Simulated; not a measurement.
# Thickness series of a TaC/SiC/TaN junction, part 3 of 7

Wanted: T(E), the conductance and its decay constant for TaC/SiC/TaN. The lower electrode is TaC rock salt(001), the upper one TaN rock salt(001); the barrier is SiC zinc blende(001) (Si and Si faces). In the first transport cell, after relaxation, the nearest pair of electrode and barrier is Ta–Si at 2.76 Å, at a slant, at the lower face and Ta–Si at 2.85 Å, at a slant, at the upper one. All share a net of side 3.097 Å, which strains the lower electrode by -2.2 %, the upper one by -0.9 % and the barrier by +0.0 %, against typed lattice constants near PBE's. The first steps treat the bulk electrodes alone.

PBE DFT, plane waves, PAW files (the session's first sound run).

So far. Step 4 (Relaxing the interfaces): The largest force component on a free atom ends at 0.012 eV/Å. At one or more of this run's solves the program warned of density in the dipole ramp over its bound, where dipole, forces and levels can be off.

### 5. Transmission over a wide range of energy

This step: PBE DFT, plane waves, PAW files; ballistic transmission by layer matching between semi-infinite leads.

System of this step: TaC/SiC/TaN. The cell holds 57 atoms: 16 C, 24 Ta, 5 Si and 12 N. Cell: a = 3.097 Å, b = 3.097 Å, c = 76.874 Å, α = 90.0°, β = 90.0°, γ = 90.0°. Regions: left electrode, 24 atoms (12 C and 12 Ta); barrier, 9 atoms (5 Si and 4 C); right electrode, 24 atoms (12 N and 12 Ta). Vacuum lies along c.

The relaxed core is set between ideal electrode layers (this cell holds 9 atomic planes between the electrodes; where that differs from the relaxed slab, whole periods were copied in or cut out without a new relaxation), which the solver continues as semi-infinite leads. A wide energy window on a coarse mesh (12×12) shows where the Fermi level lies against the barrier's bands; the projected density of states shows how far the metals' states reach in.

Input file input.yaml:

```yaml
crystal:
  lattice:
    - [3.097, 0.0, 0.0]
    - [0.0, 3.097, 0.0]
    - [0.0, 0.0, 76.873670427]
  atoms:
    - { symbol: C, position: [0.5, 0.5, 0.0910584854] }
    - { symbol: Ta, position: [0.0, 0.0, 0.0910584854] }
    - { symbol: C, position: [0.0, 0.0, 0.1203884581] }
    - { symbol: Ta, position: [0.5, 0.5, 0.1203884581] }
    - { symbol: C, position: [0.5, 0.5, 0.1497184308] }
    - { symbol: Ta, position: [0.0, 0.0, 0.1497184308] }
    - { symbol: C, position: [0.0, 0.0, 0.1790484035] }
    - { symbol: Ta, position: [0.5, 0.5, 0.1790484035] }
    - { symbol: C, position: [0.5, 0.5, 0.2083783761] }
    - { symbol: Ta, position: [0.0, 0.0, 0.2083783761] }
    - { symbol: C, position: [0.0, 0.0, 0.2377083488] }
    - { symbol: Ta, position: [0.5, 0.5, 0.2377083488] }
    - { symbol: C, position: [0.5, 0.5, 0.2670383215] }
    - { symbol: Ta, position: [0.0, 0.0, 0.2670383215] }
    - { symbol: C, position: [0.0, 0.0, 0.2963682942] }
    - { symbol: Ta, position: [0.5, 0.5, 0.2963682942] }
    - { symbol: C, position: [0.5, 0.5, 0.3256982668] }
    - { symbol: Ta, position: [0.0, 0.0, 0.3256982668] }
    - { symbol: C, position: [0.0, 0.0, 0.3550282395] }
    - { symbol: Ta, position: [0.5, 0.5, 0.3550282395] }
    - { symbol: C, position: [0.5, 0.5, 0.3843582122] }
    - { symbol: Ta, position: [0.0, 0.0, 0.3843582122] }
    - { symbol: C, position: [0.0, 0.0, 0.4134879076] }
    - { symbol: Ta, position: [0.5, 0.5, 0.4139400322] }
    - { symbol: Si, position: [0.5, 0.0, 0.4436928139] }
    - { symbol: C, position: [0.0, 0.0, 0.4578151857] }
    - { symbol: Si, position: [0.0, 0.5, 0.4719757513] }
    - { symbol: C, position: [0.5, 0.5, 0.4862452626] }
    - { symbol: Si, position: [0.5, 0.0, 0.500473406] }
    - { symbol: C, position: [0.0, 0.0, 0.5147350878] }
    - { symbol: Si, position: [0.0, 0.5, 0.5289355843] }
    - { symbol: C, position: [0.5, 0.5, 0.5431048469] }
    - { symbol: Si, position: [0.5, 0.0, 0.557736385] }
    - { symbol: "N", position: [0.0, 0.0, 0.5945392261] }
    - { symbol: Ta, position: [0.5, 0.5, 0.588933225] }
    - { symbol: "N", position: [0.5, 0.5, 0.6206235322] }
    - { symbol: Ta, position: [0.0, 0.0, 0.6206235322] }
    - { symbol: "N", position: [0.0, 0.0, 0.6494553304] }
    - { symbol: Ta, position: [0.5, 0.5, 0.6494553304] }
    - { symbol: "N", position: [0.5, 0.5, 0.6782871287] }
    - { symbol: Ta, position: [0.0, 0.0, 0.6782871287] }
    - { symbol: "N", position: [0.0, 0.0, 0.7071189269] }
    - { symbol: Ta, position: [0.5, 0.5, 0.7071189269] }
    - { symbol: "N", position: [0.5, 0.5, 0.7359507251] }
    - { symbol: Ta, position: [0.0, 0.0, 0.7359507251] }
    - { symbol: "N", position: [0.0, 0.0, 0.7647825234] }
    - { symbol: Ta, position: [0.5, 0.5, 0.7647825234] }
    - { symbol: "N", position: [0.5, 0.5, 0.7936143216] }
    - { symbol: Ta, position: [0.0, 0.0, 0.7936143216] }
    - { symbol: "N", position: [0.0, 0.0, 0.8224461198] }
    - { symbol: Ta, position: [0.5, 0.5, 0.8224461198] }
    - { symbol: "N", position: [0.5, 0.5, 0.8512779181] }
    - { symbol: Ta, position: [0.0, 0.0, 0.8512779181] }
    - { symbol: "N", position: [0.0, 0.0, 0.8801097163] }
    - { symbol: Ta, position: [0.5, 0.5, 0.8801097163] }
    - { symbol: "N", position: [0.5, 0.5, 0.9089415146] }
    - { symbol: Ta, position: [0.0, 0.0, 0.9089415146] }
kpoints:
  mp_grid: { grid: [10, 10, 1] }
scf:
  occupations: { method: fermi_dirac, width: 0.1 }
  max_iter: 150
hamiltonian:
  xc: pbe
output:
  transmission:
    kmesh: [12, 12]
    e_range: [-4, 2]
    de: 0.1
    leads: [[10, 12], [45, 47]]
  dos: { projected: true, e_range: [-6, 5], de: 0.05 }
  write_potential: true
  write_density: true
  volumetric_format: npy
  elf: true
```

On the command line:

```
dft run input.yaml --threads 4 --pin off --max-ram 12288MiB --backend cpu --events-out ev --progress --plain --runs-dir out
```

Numbers of over 12 decimals in the logs are rounded to 6 here.

Log:

```text
[...]
Crystal: 57 atoms, lattice volume = 737.327 Å³
Basis set: ecut = 420 eV, 14513 PW (Γ)
Bands: 285, of which v1, the nominal top of the filled ones, is band 228 counted from 1 (227 counted from 0)
Symmetry: 4 space group operations
[...]
k-points: 36 of 100
[...]
SCF iter   1: F=—  HF=-250207.573166 eV  |F-HF|=—  |Δ(HF+E_count)|=         —  Δρ=8.52e-3  dr2=2.24e2  ethr=1.77e-3  ⟨swp⟩=8.2  Hψ=50346  notcnv=0  defer=96
[...]
SCF iter  11: F=-250207.176630 eV  HF=-250207.176630 eV  |F-HF|=2.86e-8  |Δ(HF+E_count)|=   1.63e-9  Δρ=7.43e-7  dr2=3.73e-8  ethr=2.19e-11  ⟨swp⟩=14.9  Hψ=32195  notcnv=0
SCF 1 converged in 11 iterations: F = -250207.176630 eV  dr2 = 3.73e-8
[...]
transmission: 384 of 3822 steps passed
transmission: 766 of 3822 steps passed
[...]
transmission: 3822 of 3822 steps passed
WARN: The output density's exchange-correlation potential varies sharply where the density is thin. Do not read a vacuum level from v_tot or v_xc, or from such a field of the output density. On a cell that repeats whose density bears no net charge and no dipole along the vacuum's axis use v_es (v_loc + v_h of the components); under efield.dipole_correction with no amplitude use v_es + v_field, which holds any externa [...]
SCF converged after 11 iterations
Free energy (F): -250207.176630 eV
[...]
Internal energy: -250206.553115 eV  (E = F + TS)
E sigma→0 (E₀):  -250206.864873 eV
Entropy (-TS):   -0.623516 eV (-10.939 meV/atom)
Fermi energy:    15.503196 eV
[...]
--- Band table (eV; the first three rows and the last of 36) ---
  k-point 0: bands = [... 224 lower, 13.8326, 13.8737, 13.8740, 13.8872, 13.9376, 13.9447, 14.0139, 14.1580, ... 53 higher]
  k-point 1: bands = [... 224 lower, 13.8931, 13.9026, 13.9432, 13.9491, 13.9667, 14.0805, 14.2113, 14.2168, ... 53 higher]
  k-point 2: bands = [... 224 lower, 14.5174, 14.5715, 14.6312, 14.6314, 14.7020, 14.7793, 14.8009, 14.8443, ... 53 higher]
  k-point 35: bands = [... 224 lower, 14.2458, 14.2649, 14.3475, 14.7386, 14.7509, 14.8890, 15.1754, 15.2825, ... 53 higher]
--- Transmission ---
  basis      : 89 plane waves across, 78 finite elements along
  points     : 49, standing for a mesh of 12 x 12
  energies   : 61 from -4.000000 to 2.000000 eV about the Fermi level, 0.100000 eV apart; the leads are filled to 0.000000 eV, and channels, transmission and decay are at 0.000000 eV
  crystal 0  : C1Ta1, at the sites [10, 12], period 2.2547 Å, over 24.80 Å; its Hamiltonian steps by up to 6.0 meV
    offset         : up to 0.0000 Å between an atom of the period and one for which it stands
    channels       : 1.305556e0 a spin
    conductance    : none, the energies end too early or step too widely for 300 K: set another output.transmission.e_range or a lower de, or, where they end at an eighth of basis.ecutwfc, a higher one
    slowest decay  : 0.1443 /Å at (0.1667, 0.0833)
  crystal 1  : N1Ta1, at the sites [45, 47], period 2.2164 Å, over 24.38 Å; its Hamiltonian steps by up to 3.4 meV
[...]
channels       : 1.784722e0 a spin
[...]
slowest decay  : 0.0090 /Å at (0.4167, 0.3333)
  junction   : crystal 0 to crystal 1, 18.70 to 56.99 Å
    transmission   : 2.897571e-3 a spin
[...]
```

The job ended after 18 min (4 threads of Arm Neoverse V1, shared host; peak memory 9.5 GiB).

The column dr2 measures how far the density is from self-consistency, as an energy; F and HF (Harris–Foulkes) agree once it is small.

This step gave:

```
free energy                                         : -250207.1766 eV
Fermi energy                                        : 15.50 eV
level to which the leads are filled                 : 0 eV from the Fermi level
transmission at the Fermi level (a spin, zone mean) : 0.002898
channels of the lower lead                          : 1.306
channels of the upper lead                          : 1.785
potential step in the lower lead                    : 6 meV
potential step in the upper lead                    : 3.4 meV
```

One spin. Transmission, zone mean against energy, zero at the Fermi level:

```csv
energy (eV),"transmission, zone mean"
-4.00,0.0144
-3.80,0.00574
-3.60,0.00393
-3.40,0.00475
-3.20,0.0123
-3.00,0.0202
-2.90,0.0506
-2.80,0.0419
-2.60,0.0403
-2.30,0.00779
-2.10,0.00619
-1.90,0.00653
-1.70,0.00413
-1.60,0.0368
-1.50,0.0207
-1.30,0.00706
-1.10,0.0113
-0.90,0.00485
-0.70,0.00288
-0.50,0.00231
-0.30,0.00189
-0.10,0.00221
0.00,0.00290
0.10,0.00695
0.20,0.0347
0.30,0.00809
0.60,0.00289
0.80,0.00175
1.00,0.00577
1.20,0.00450
1.40,0.0355
1.60,0.0568
1.80,0.0822
2.00,0.0874
```

One spin. The open channels, zone mean by energy, zero at the Fermi level:

```csv
energy (eV),lower lead,upper lead
-4.00,1.31,0.319
-3.70,1.25,0.299
-3.40,1.06,0.465
-3.10,0.833,0.576
-2.90,0.778,0.632
-2.60,0.528,0.799
-2.30,0.333,0.993
-2.00,0.333,1.06
-1.70,0.472,1.31
-1.40,0.757,1.36
-1.10,0.771,1.53
-0.90,0.743,1.64
-0.60,0.993,1.53
-0.30,0.972,1.83
0.00,1.31,1.78
0.30,1.28,1.82
0.60,1.31,2.07
0.90,1.59,2.29
1.10,1.76,2.71
1.40,1.82,2.71
1.70,2.01,2.88
2.00,1.99,3.24
```

Transmission over k1 and k2. At 0.0000 eV from the Fermi level; zeros and values more than six decades under the largest are shown at that floor.

log10 of the mean of each cell; the least values stand at a floor. Values, 12 rows by 12 columns:
```
-2.2 -1.7 -7.4 -2.2 -2.8 -7.4 -7.4 -7.4 -2.8 -2.2 -7.4 -1.7
-7.4 -7.4 -1.4 -3.8 -4.1 -3.1 -7.4 -3.1 -4.1 -3.8 -1.4 -7.4
-3.0 -2.1 -2.6 -3.3 -3.6 -3.4 -3.7 -3.4 -3.6 -3.3 -2.6 -2.1
-3.0 -2.4 -3.2 -3.4 -4.1 -7.4 -5.1 -7.4 -4.1 -3.4 -3.2 -2.4
-7.4 -7.4 -2.7 -2.1 -7.4 -4.6 -5.1 -4.6 -7.4 -2.1 -2.7 -7.4
-7.4 -7.4 -7.4 -4.7 -4.6 -4.7 -4.8 -4.7 -4.6 -4.7 -7.4 -7.4
-7.4 -7.4 -2.7 -2.1 -7.4 -4.6 -5.1 -4.6 -7.4 -2.1 -2.7 -7.4
-3.0 -2.4 -3.2 -3.4 -4.1 -7.4 -5.1 -7.4 -4.1 -3.4 -3.2 -2.4
-3.0 -2.1 -2.6 -3.3 -3.6 -3.4 -3.7 -3.4 -3.6 -3.3 -2.6 -2.1
-7.4 -7.4 -1.4 -3.8 -4.1 -3.1 -7.4 -3.1 -4.1 -3.8 -1.4 -7.4
-2.2 -1.7 -7.4 -2.2 -2.8 -7.4 -7.4 -7.4 -2.8 -2.2 -7.4 -1.7
-3.4 -2.4 -7.4 -2.7 -2.2 -7.4 -7.4 -7.4 -2.2 -2.7 -7.4 -2.4
```
Columns: k1 (b1) from -0.5 to 0.417; rows upwards: k2 (b2) from -0.5 to 0.417.

Open channels of the lower lead over k1 and k2. At 0.0000 eV from the Fermi level.

Values, 12 rows by 12 columns:
```
2.00 2.00 2.00 3.00 1.00 0.00 0.00 0.00 1.00 3.00 2.00 2.00
2.00 2.00 3.00 1.00 1.00 1.00 1.00 1.00 1.00 1.00 3.00 2.00
2.00 3.00 1.00 1.00 1.00 1.00 2.00 1.00 1.00 1.00 1.00 3.00
4.00 1.00 1.00 1.00 1.00 0.00 1.00 0.00 1.00 1.00 1.00 1.00
0.00 0.00 1.00 1.00 0.00 2.00 1.00 2.00 0.00 1.00 1.00 0.00
0.00 0.00 1.00 2.00 1.00 1.00 2.00 1.00 1.00 2.00 1.00 0.00
0.00 0.00 1.00 1.00 0.00 2.00 1.00 2.00 0.00 1.00 1.00 0.00
4.00 1.00 1.00 1.00 1.00 0.00 1.00 0.00 1.00 1.00 1.00 1.00
2.00 3.00 1.00 1.00 1.00 1.00 2.00 1.00 1.00 1.00 1.00 3.00
2.00 2.00 3.00 1.00 1.00 1.00 1.00 1.00 1.00 1.00 3.00 2.00
2.00 2.00 2.00 3.00 1.00 0.00 0.00 0.00 1.00 3.00 2.00 2.00
2.00 2.00 2.00 2.00 4.00 0.00 0.00 0.00 4.00 2.00 2.00 2.00
```
Columns: k1 (b1) from -0.5 to 0.417; rows upwards: k2 (b2) from -0.5 to 0.417.

Open channels of the upper lead over k1 and k2. At 0.0000 eV from the Fermi level.

Values, 12 rows by 12 columns:
```
2.00 2.00 0.00 2.00 2.00 1.00 3.00 1.00 2.00 2.00 0.00 2.00
0.00 0.00 2.00 2.00 2.00 2.00 3.00 2.00 2.00 2.00 2.00 0.00
2.00 2.00 2.00 3.00 2.00 1.00 2.00 1.00 2.00 3.00 2.00 2.00
2.00 2.00 2.00 2.00 2.00 2.00 2.00 2.00 2.00 2.00 2.00 2.00
2.00 1.00 2.00 1.00 2.00 2.00 2.00 2.00 2.00 1.00 2.00 1.00
0.00 3.00 3.00 2.00 2.00 2.00 3.00 2.00 2.00 2.00 3.00 3.00
2.00 1.00 2.00 1.00 2.00 2.00 2.00 2.00 2.00 1.00 2.00 1.00
2.00 2.00 2.00 2.00 2.00 2.00 2.00 2.00 2.00 2.00 2.00 2.00
2.00 2.00 2.00 3.00 2.00 1.00 2.00 1.00 2.00 3.00 2.00 2.00
0.00 0.00 2.00 2.00 2.00 2.00 3.00 2.00 2.00 2.00 2.00 0.00
2.00 2.00 0.00 2.00 2.00 1.00 3.00 1.00 2.00 2.00 0.00 2.00
2.00 2.00 0.00 2.00 2.00 2.00 0.00 2.00 2.00 2.00 0.00 2.00
```
Columns: k1 (b1) from -0.5 to 0.417; rows upwards: k2 (b2) from -0.5 to 0.417.

Projected DOS an atom over height of the atomic layer and energy from the Fermi level. Layers: TaC TaC TaC TaC TaC TaC TaC TaC TaC TaC TaC TaC Si C Si C Si C Si C Si TaN TaN TaN TaN TaN TaN TaN TaN TaN TaN TaN TaN; projections on atoms miss part of the total, and the computed bands can run out at the top of the range; a column is the mean of 3 neighbouring layers, the last of those left over.

Ten even steps from '_' (0.01 states/eV) to '@' (1.68 states/eV), each cell a mean:
```
==------______====++++
--::::--______==******
::::::::____..========
::::::::______--------
--::::::____..--::::--
::....::____..--::::--
::......______::::::--
........______::::::::
........______::..::::
........______::::::::
__....................
________..::..........
..____..::--::........
..____..::--::....____
........::--::________
::....::::--::________
--::::--::--..________
++--====::--::..______
####%%%%::--::::____..
##@@@@**..::..::....--
::----::::::::::....--
......::..::..==----==
```
Columns: height of the atomic layer (Å) from 9.25 to 67.7 (not evenly spaced); rows upwards: energy from the Fermi level (eV) from -6 to 2.55.

Valence density in the ca plane at fractional y = 0.000, with atoms of Ta and C and Si and N within 0.2 Å of it. It is the smooth field of the valence electrons, not physical close to the nuclei.

Values in e/Å³, 5 rows by 16 columns, each cell a mean:
```
3.1 0.6 1.4 0.7 3.5 1.5 1.1 0.8 0.2 0.7 1.3 0.3 0.1 0.4 1.4 0.6
0.6 0.3 0.5 0.2 0.6 0.3 0.4 0.4 0.3 0.5 0.4 0.1 0.2 0.3 0.6 0.2
0.2 0.2 0.3 0.2 0.3 0.2 0.2 0.3 0.3 0.2 0.2 0.1 0.2 0.2 0.3 0.1
1.2 0.3 0.7 0.3 1.3 0.5 0.6 0.5 0.3 0.6 0.7 0.1 0.1 0.4 0.8 0.3
3.5 0.8 1.6 0.8 3.8 1.9 1.2 1.0 0.1 0.7 1.5 0.3 0.1 0.3 1.5 0.8
```
Columns run along c (16.0 Å, from fractional 0.32 to 0.53 of the cell), rows up along a (3.1 Å). Atoms in or near the plane, at fractional coordinates: Ta at (0.33, 0.00), C at (0.36, 0.00), Ta at (0.38, 0.00), C at (0.41, 0.00), Si at (0.44, 0.50), C at (0.46, 0.00), Si at (0.50, 0.50), C at (0.51, 0.00).

ELF in the ca plane at fractional y = 0.000, with atoms of Ta and C and Si and N within 0.2 Å of it. It is the smooth field of the valence electrons, not physical close to the nuclei.

Values, 5 rows by 16 columns, each cell a mean:
```
0.56 0.49 0.59 0.44 0.58 0.43 0.63 0.62 0.24 0.74 0.57 0.40 0.08 0.54 0.65 0.58
0.24 0.33 0.58 0.28 0.26 0.19 0.53 0.50 0.50 0.58 0.58 0.11 0.21 0.35 0.74 0.25
0.21 0.22 0.33 0.21 0.22 0.19 0.29 0.36 0.60 0.35 0.31 0.04 0.26 0.24 0.43 0.08
0.37 0.40 0.70 0.33 0.41 0.25 0.64 0.58 0.42 0.71 0.68 0.19 0.17 0.46 0.82 0.37
0.48 0.50 0.42 0.48 0.47 0.47 0.53 0.55 0.18 0.68 0.42 0.47 0.06 0.50 0.48 0.62
```
Columns run along c (16.0 Å, from fractional 0.32 to 0.53 of the cell), rows up along a (3.1 Å). Atoms in or near the plane, at fractional coordinates: Ta at (0.33, 0.00), C at (0.36, 0.00), Ta at (0.38, 0.00), C at (0.41, 0.00), Si at (0.44, 0.50), C at (0.46, 0.00), Si at (0.50, 0.50), C at (0.51, 0.00).

Electrostatic potential energy in the ca plane at fractional y = 0.000, with atoms of Ta and C and Si and N within 0.2 Å of it. With pseudopotentials it is smooth inside the atoms' cores, unlike the true potential.

Ten even steps from '0' (-57 eV) to '9' (18 eV), each cell a mean:
```
99998314899999999999983148620047862268730036
98878878999999878999998789854468987799864468
97434799999997424799999999987789999999987789
85102699999996201699999999999999999999999999
86213799999996212699999999998899999999998899
98656899999998656899999999876678999999876678
99988646999999989999995468741257974589742247
99997203899999999999971037610037850058620026
```
Columns run along c (16.0 Å, from fractional 0.49 to 0.70 of the cell; values clipped at the 3rd and 97th percentile), rows up along a (3.1 Å). Atoms in or near the plane, at fractional coordinates: Si at (0.50, 0.50), C at (0.51, 0.00), Si at (0.56, 0.50), N at (0.59, 0.00), Ta at (0.62, 0.00), N at (0.65, 0.00), Ta at (0.68, 0.00).

At the Fermi level the transmission is 0.0029, as a zone mean for one spin on this coarse mesh. At the Fermi level the layers of this cell's barrier hold from 0.0086 to 0.24 states an eV and atom. In the worse lead the potential repeats within 6 meV, which the program lets pass.

(Continued in part 4 of 7.)

[Logs are printed without paths, hosts, clocks, repeated set-up lines and the standing remarks that a program may print on its own settings, such as how far it seeks lower states.]

[Hosts, paths, dates, database ids (printed as entryN), source tags and the programs' standing remarks are cut or masked in the printed files.]
